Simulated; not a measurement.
# I on Au(111): change of the work function, part 2 of 2

Wanted: Δφ(θ) for I/Au(111), starting from the fcc site.

Plane-wave DFT, PBE, built-in PAW (the session's first sound run).

So far, work function, upper face (eV): step 2 (the clean slab) 5.16; step 3 (37 atoms, coverage 0.111 ML, cell 3x3) 5.07; step 4 (17 atoms, coverage 0.25 ML, cell 2x2) 5.02; step 5 (18 atoms, coverage 0.5 ML, cell 2x2) 5.02.

### Step 6. Adsorbate added, k-mesh 12×12×1, coverage 1 ML

System of this step: Au4I (I/Au(111)). The cell holds 5 atoms: 4 Au and 1 I. Cell: a = 2.885 Å, b = 2.885 Å, c = 27.651 Å, α = 90.0°, β = 90.0°, γ = 60.0°. Vacuum lies along c.

input.yaml reads:

```yaml
crystal:
  lattice:
    - [2.8849956672, 0.0, 0.0]
    - [1.4424978336, 2.4984795376, 0.0]
    - [0.0, 0.0, 27.6507450727]
  atoms:
    - { symbol: Au, position: [0.0, 0.0, 0.3254885167] }
    - { symbol: Au, position: [0.3333333333, 0.3333333333, 0.4106793169] }
    - { symbol: Au, position: [0.6666666667, 0.6666666667, 0.4988145769] }
    - { symbol: Au, position: [0.0, 0.0, 0.5892097818] }
    - { symbol: I, position: [0.3333333333, 0.3333333333, 0.6745114833] }
kpoints:
  mp_grid: { grid: [12, 12, 1] }
hamiltonian:
  xc: pbe
scf:
  occupations: { method: fermi_dirac, width: 0.1 }
  convergence: { dr2_threshold: 1.0e-08 }
efield:
  axis: 3
  dipole_correction: true
  ramp_position: 0.97
  ramp_width: 0.06
relax:
  f_tol: 0.02
  max_steps: 60
  constraints: [{ sites: [0, 1] }]
output:
  bader: true
  write_potential: true
  write_density: true
  volumetric_format: npy
```

Run with:

```
dft run input.yaml --threads 4 --pin off --max-ram 12288MiB --backend cpu --events-out ev --progress --plain --runs-dir out
```

Elapsed: 60 s, on 4 threads of Arm Neoverse V1, shared host; peak memory 0.6 GiB; 3.9 min of CPU time.

Step by step:

| step | energy less that of the first step (eV) | largest force component (eV/Å) |
| --- | --- | --- |
| 1 | 0.0000 | 2.5607 |
| 2 | -0.5896 | 1.0736 |
| 3 | -0.7915 | 0.6264 |
| 4 | -0.8884 | 0.3868 |
| 5 | -0.9503 | 0.2461 |
| 6 | -0.9911 | 0.1523 |
| 7 | -1.0166 | 0.0898 |
| 8 | -1.0305 | 0.0467 |
| 9 | -1.0359 | 0.0163 |
| 10 | -1.0360 | 0.0666 |
| 11 | -1.0371 | 0.0301 |
| 12 | -1.0372 | 0.0006 |

The run keeps the 6 symmetry operations that it works with, so distortions that break them were not tested.

The atoms that moved most (Å):

| atom | dx | dy | dz | length |
| --- | --- | --- | --- | --- |
| I5 | 0.000 | 0.000 | 1.720 | 1.720 |
| Au4 | 0.000 | 0.000 | 0.008 | 0.008 |

The relaxed structure:

```cif
data_structure
_symmetry_space_group_name_H-M 'P 1'
_symmetry_Int_Tables_number 1
_cell_length_a 2.8850
_cell_length_b 2.8850
_cell_length_c 27.6507
_cell_angle_alpha 90.000
_cell_angle_beta 90.000
_cell_angle_gamma 60.000
_cell_volume 199.31
loop_
_atom_site_label
_atom_site_type_symbol
_atom_site_fract_x
_atom_site_fract_y
_atom_site_fract_z
_atom_site_occupancy
Au1 Au 0.00000 0.00000 0.32549 1
Au2 Au 0.33333 0.33333 0.41068 1
Au3 Au 0.66667 0.66667 0.49883 1
Au4 Au 0.00000 0.00000 0.58952 1
I5 I 0.33333 0.33333 0.73672 1
```

Running mean over 2.356 Å of the planar mean; the ramp of the sawtooth is left out. Table of electron's electrostatic potential energy less the Fermi level by z:

| z (Å) | electron's electrostatic potential energy less the Fermi level (eV) |
| --- | --- |
| 3.5 | 5.09 |
| 4.0 | 5.09 |
| 4.5 | 5.09 |
| 5.0 | 5.08 |
| 5.5 | 5.07 |
| 6.0 | 5.03 |
| 6.5 | 4.84 |
| 7.0 | 4.01 |
| 7.5 | 1.07 |
| 8.0 | -3.47 |
| 8.5 | -7.10 |
| 9.0 | -8.30 |
| 9.5 | -8.56 |
| 10.0 | -8.65 |
| 10.5 | -8.70 |
| 11.0 | -8.73 |
| 11.5 | -8.66 |
| 12.0 | -8.27 |
| 12.5 | -7.99 |
| 13.0 | -8.12 |
| 13.5 | -8.51 |
| 14.0 | -8.46 |
| 14.5 | -7.74 |
| 15.0 | -7.24 |
| 15.5 | -7.50 |
| 16.0 | -8.13 |
| 16.5 | -7.92 |
| 17.0 | -5.93 |
| 17.5 | -1.84 |
| 18.0 | 1.83 |
| 18.5 | 2.02 |
| 19.0 | -0.481 |
| 19.5 | -3.25 |
| 20.0 | -5.83 |
| 20.5 | -6.43 |
| 21.0 | -4.70 |
| 21.5 | -1.97 |
| 22.0 | 0.780 |
| 22.5 | 3.06 |
| 23.0 | 3.80 |
| 23.5 | 3.96 |
| 24.0 | 4.00 |

The relaxation took 12 steps and lowered the energy by 1.0 eV; the largest force on the free atoms ends at 5.9e-4 eV/Å.

The covered face has 4.01 eV, -1.16 eV against the clean one; the bare back face has moved by -0.00 eV, a measure of how thin the slab is.

### Step 7. Work function against coverage

This step: plane-wave DFT, PBE, built-in PAW; work function against coverage.

The runs are now put side by side.

Numbers from this step:

* work function of the clean face: 5.161 eV
* largest change of the work function: -1.155 eV

Work function of the covered face against coverage:

| coverage (adsorbates/nm²) | work function of the covered face (eV) |
| --- | --- |
| 0.00 | 5.16 |
| 1.54 | 5.07 |
| 3.47 | 5.02 |
| 6.94 | 5.02 |
| 13.87 | 4.01 |

The dipole per adsorbate comes from the change of the cell's dipole. Coverage, by row:

| coverage (1/nm²) | coverage (ML) | work function (eV) | change (eV) | dipole per adsorbate, positive end outwards (debye) | mean height of the added atoms over the highest substrate atom (Å) |
| --- | --- | --- | --- | --- | --- |
| 1.541 | 0.1111 | 5.071 | -0.09011 | 0.212 | 2.372 |
| 3.468 | 0.25 | 5.024 | -0.137 | 0.141 | 2.402 |
| 6.937 | 0.5 | 5.02 | -0.141 | 0.069 | 3.028 |
| 13.87 | 1 | 4.006 | -1.155 | 0.221 | 4.07 |

### Step 8. The 0.25 ML cell at another level of theory, cutoff 420 eV, functional PBEsol

This step: plane-wave DFT, PBEsol, built-in PAW.

System of this step: Au16I (I/Au(111)). The cell holds 17 atoms: 16 Au and 1 I. Cell: a = 5.770 Å, b = 5.770 Å, c = 27.651 Å, α = 90.0°, β = 90.0°, γ = 60.0°. Vacuum lies along c.

The geometry is kept and the functional is PBEsol.

input.yaml reads:

```yaml
crystal:
  lattice:
    - [5.7699913344, 0.0, 0.0]
    - [2.8849956672, 4.9969590752, 0.0]
    - [0.0, 0.0, 27.6507450727]
  atoms:
    - { symbol: Au, position: [0.0, 0.0, 0.3254885167] }
    - { symbol: Au, position: [0.1666666667, 0.1666666667, 0.4106793169] }
    - { symbol: Au, position: [0.3323769856, 0.3323769856, 0.4981661295] }
    - { symbol: Au, position: [-0.0020259114, -0.0020259114, 0.5898142484] }
    - { symbol: Au, position: [0.0, 0.5, 0.3254885167] }
    - { symbol: Au, position: [0.1666666667, 0.6666666667, 0.4106793169] }
    - { symbol: Au, position: [0.3323769856, 0.8352460288, 0.4981661295] }
    - { symbol: Au, position: [-0.0020259114, 0.5040518229, 0.5898142484] }
    - { symbol: Au, position: [0.5, 0.0, 0.3254885167] }
    - { symbol: Au, position: [0.6666666667, 0.1666666667, 0.4106793169] }
    - { symbol: Au, position: [0.8352460288, 0.3323769856, 0.4981661295] }
    - { symbol: Au, position: [0.5040518229, -0.0020259114, 0.5898142484] }
    - { symbol: Au, position: [0.5, 0.5, 0.3254885167] }
    - { symbol: Au, position: [0.6666666667, 0.6666666667, 0.4106793169] }
    - { symbol: Au, position: [0.8333333333, 0.8333333333, 0.5025347281] }
    - { symbol: Au, position: [0.5, 0.5, 0.5842748253] }
    - { symbol: I, position: [0.1666666667, 0.1666666667, 0.6766767543] }
kpoints:
  mp_grid: { grid: [6, 6, 1] }
hamiltonian:
  xc: pbesol
scf:
  occupations: { method: fermi_dirac, width: 0.1 }
  convergence: { dr2_threshold: 1.0e-08 }
efield:
  axis: 3
  dipole_correction: true
  ramp_position: 0.97
  ramp_width: 0.06
output:
  write_potential: true
  write_density: true
  volumetric_format: npy
```

Run time: 51 s. Hardware: 4 threads; peak memory 3.3 GiB.

Numbers from this step:

| Item | Value |
| --- | --- |
| energy at zero smearing | -215542.8523 eV |
| work function, upper face | 5.067 eV |
| work function, lower face | 5.280 eV |
| dipole along the normal | 0.03385 e·Å |
| step between the vacuum levels | -0.2125 eV |

The work function comes to 5.07 eV, +0.04 eV from the first level.

### Step 9. The 0.25 ML cell at another level of theory, cutoff 420 eV, functional RPBE

This step: plane-wave DFT, RPBE, built-in PAW.

The geometry is kept and the functional is RPBE.

input.yaml: that of step 8 with these lines changed.

```diff
@@ -26,3 +26,3 @@
 hamiltonian:
-  xc: pbesol
+  xc: rpbe
 scf:
```

Wall time 53 s (4 threads); peak memory 3.3 GiB; 3.5 min of CPU time.

This step gave:

```
energy at zero smearing   : -218136.1205 eV
work function, upper face : 4.946 eV
dipole along the normal   : 0.001841 e·Å
```

The work function comes to 4.95 eV, -0.08 eV from the first level.

### Step 10. The 0.25 ML cell at another level of theory, cutoff 1034.03 eV, functional PBE

This step: plane-wave DFT, PBE, norm-conserving.

The geometry is kept and the functional is PBE; other changes against the main runs: norm-conserving files and cutoff 420 → 1034.03.

input.yaml: that of step 9 with these lines changed.

```diff
@@ -26,3 +26,4 @@
 hamiltonian:
-  xc: rpbe
+  xc: pbe
+  pseudopotentials: { kind: nc }
 scf:
```

Run time: 3.4 min. Hardware: 4 threads; peak memory 10 GiB.

The work function comes to 5.02 eV, +0.00 eV from the first level.

### Step 11. The 0.25 ML cell at another level of theory, cutoff 750 eV, functional PBE

This step: plane-wave DFT, PBE, JTH PAW.

The geometry is kept and the functional is PBE; other changes against the main runs: JTH PAW files and cutoff 420 → 750.

input.yaml: that of step 10 with these lines changed.

```diff
@@ -27,3 +27,3 @@
   xc: pbe
-  pseudopotentials: { kind: nc }
+  pseudopotentials: { kind: paw, source: jth }
 scf:
```

Run time: 85 s. Hardware: 4 threads; peak memory 4.7 GiB; 5.5 min of CPU time.

The work function comes to 5.03 eV, +0.01 eV from the first level.

### Step 12. Comparing the runs

Times are for 4 threads of Arm Neoverse V1, shared host. The series side by side:

| no. | functional | work function, upper face (eV) | dipole along the normal (e·Å) | time | memory (GiB) |
| --- | --- | --- | --- | --- | --- |
| 1 | pbesol | 5.067 | 0.03385 | 51 s | 3.3 |
| 2 | rpbe | 4.946 | 0.001841 | 53 s | 3.3 |
| 3 | pbe | 5.024 | 0.01782 | 3.4 min | 10 |
| 4 | pbe | 5.030 | 0.01792 | 85 s | 4.7 |

### Step 13. The same run with other settings

This step: plane-wave DFT, PBE, built-in PAW.

System of this step: Au4I (I/Au(111)). The cell holds 5 atoms: 4 Au and 1 I. Cell: a = 2.885 Å, b = 2.885 Å, c = 27.651 Å, α = 90.0°, β = 90.0°, γ = 60.0°. Vacuum lies along c.

A run with a changed input: it repeats the earlier run at 1 ML with scf.convergence.dr2_threshold from 1e-08 to 0.0001, scf.mixing.algorithm to anderson, scf.mixing.beta to 0.9, scf.mixing.ndim to 16, scf.occupations.width from 0.1 removed and scf.occupations.method from fermi_dirac to tetrahedron.

input.yaml reads:

```yaml
crystal:
  lattice:
    - [2.8849956672, 0.0, 0.0]
    - [1.4424978336, 2.4984795376, 0.0]
    - [0.0, 0.0, 27.6507450727]
  atoms:
    - { symbol: Au, position: [0.0, 0.0, 0.3254885167] }
    - { symbol: Au, position: [0.3333333333, 0.3333333333, 0.4106793169] }
    - { symbol: Au, position: [0.6666666667, 0.6666666667, 0.4988145769] }
    - { symbol: Au, position: [0.0, 0.0, 0.5892097818] }
    - { symbol: I, position: [0.3333333333, 0.3333333333, 0.6745114833] }
kpoints:
  mp_grid: { grid: [12, 12, 1] }
hamiltonian:
  xc: pbe
scf:
  occupations: { method: tetrahedron }
  convergence: { dr2_threshold: 0.0001 }
  mixing: { algorithm: anderson, beta: 0.9, ndim: 16 }
efield:
  axis: 3
  dipole_correction: true
  ramp_position: 0.97
  ramp_width: 0.06
relax:
  f_tol: 0.02
  max_steps: 60
  constraints: [{ sites: [0, 1] }]
output:
  bader: true
  write_potential: true
  write_density: true
  volumetric_format: npy
```

Run time: 75 s. Hardware: 4 threads; peak memory 0.6 GiB; 4.9 min of CPU time.

| quantity | this run | earlier run | difference |
| --- | --- | --- | --- |
| work function, upper face (eV) | 4.020 | 4.006 | 0.014 |
| work function, lower face (eV) | 4.995 | 5.089 | -0.093 |
| dipole along the normal (e·Å) | 0.03883 | 0.04312 | -0.0043 |

What moves beyond 0.01 in its unit (for the dipole 0.5 % and 5e-5 e·Å): dipole along the normal (-0.00429 e·Å), work function, lower face (-0.0934 eV) and work function, upper face (+0.0143 eV).

The change shows in the results, which are not taken further.

### Step 14. A changed input

System of this step: Au(111). The cell holds 4 atoms: 4 Au. Its edges and angles: a = 2.885 Å, b = 2.885 Å, c = 25.067 Å, α = 90.0°, β = 90.0°, γ = 60.0°. Vacuum lies along c.

An input spoilt on purpose, to show how the run answers: it repeats the earlier run at 0 ML with scf.max_iter to 5.

input.yaml, the sections that differ from step 13:

```yaml
crystal:
  lattice:
    - [2.8849956672, 0.0, 0.0]
    - [1.4424978336, 2.4984795376, 0.0]
    - [0.0, 0.0, 25.0667672949]
  atoms:
    - { symbol: Au, position: [0.0, 0.0, 0.3590411118] }
    - { symbol: Au, position: [0.3333333333, 0.3333333333, 0.4530137039] }
    - { symbol: Au, position: [0.6666666667, 0.6666666667, 0.5469862961] }
    - { symbol: Au, position: [0.0, 0.0, 0.6409588882] }
scf:
  occupations: { method: fermi_dirac, width: 0.1 }
  convergence: { dr2_threshold: 1.0e-08 }
  max_iter: 5
output:
  write_potential: true
  write_density: true
  volumetric_format: npy
# kpoints, hamiltonian, efield, relax: as in step 13
```

Wall time 2.5 s (4 threads); peak memory 0.47 GiB.

Residual by cycle:

cycle, log10 residual and a bar from the least value:
```
        1       -0.7 ##############################
        2       -1.5 ########################
        3       -2.7 ################
        4       -3.3 ###########
        5       -4.9
```

After 5 cycles the residual stands at 1.2e-5. The cap of 5 cycles in the input ended the loop.

The program's message: “Error: did not converge after 5 iterations: dr2 = 1.21e-5 (threshold 1.00e-8), under the density mixer `msr1`, which `scf.mixing.algorithm: auto` chose by the deck's other keys (type `scf.mixing.algor …”

The fault put into the input: too few SCF iterations.

### Step 15. What came out

- work function of the clean face: 5.16 eV
- work function at 0.11 ML: 5.07 eV
- work function at 0.25 ML: 5.02 eV
- work function at 0.5 ML: 5.02 eV
- work function at 1 ML: 4.01 eV
- dipole per adsorbate at 0.11 ML, positive end outwards: 0.21 D

What this shows: At the lowest coverage I changes the work function of Au(111) by under 0.15 eV, within the error of so thin a slab; the largest change, -1.16 eV, comes at higher coverage. At the highest coverage the adsorbates are pressed to about 2.9 Å, closer than unbonded atoms of this kind usually come, so a real layer may not reach it. The slab has 4 layers, at the tabulated experimental lattice constant, one starting site was run, and quantum-size effects of a slab this thin can reach one or two tenths of an eV.

[Logs are printed without paths, hosts, clocks, repeated set-up lines and the standing remarks that a program may print on its own settings, such as how far it seeks lower states.]

[Hosts, paths, dates, database ids (printed as entryN), source tags and the programs' standing remarks are cut or masked in the printed files.]

[Maps of the electrostatic potential energy from the program leave out the sawtooth potential of an applied field or a dipole correction, so their vacuum need not be flat; planar profiles and work functions include it.]
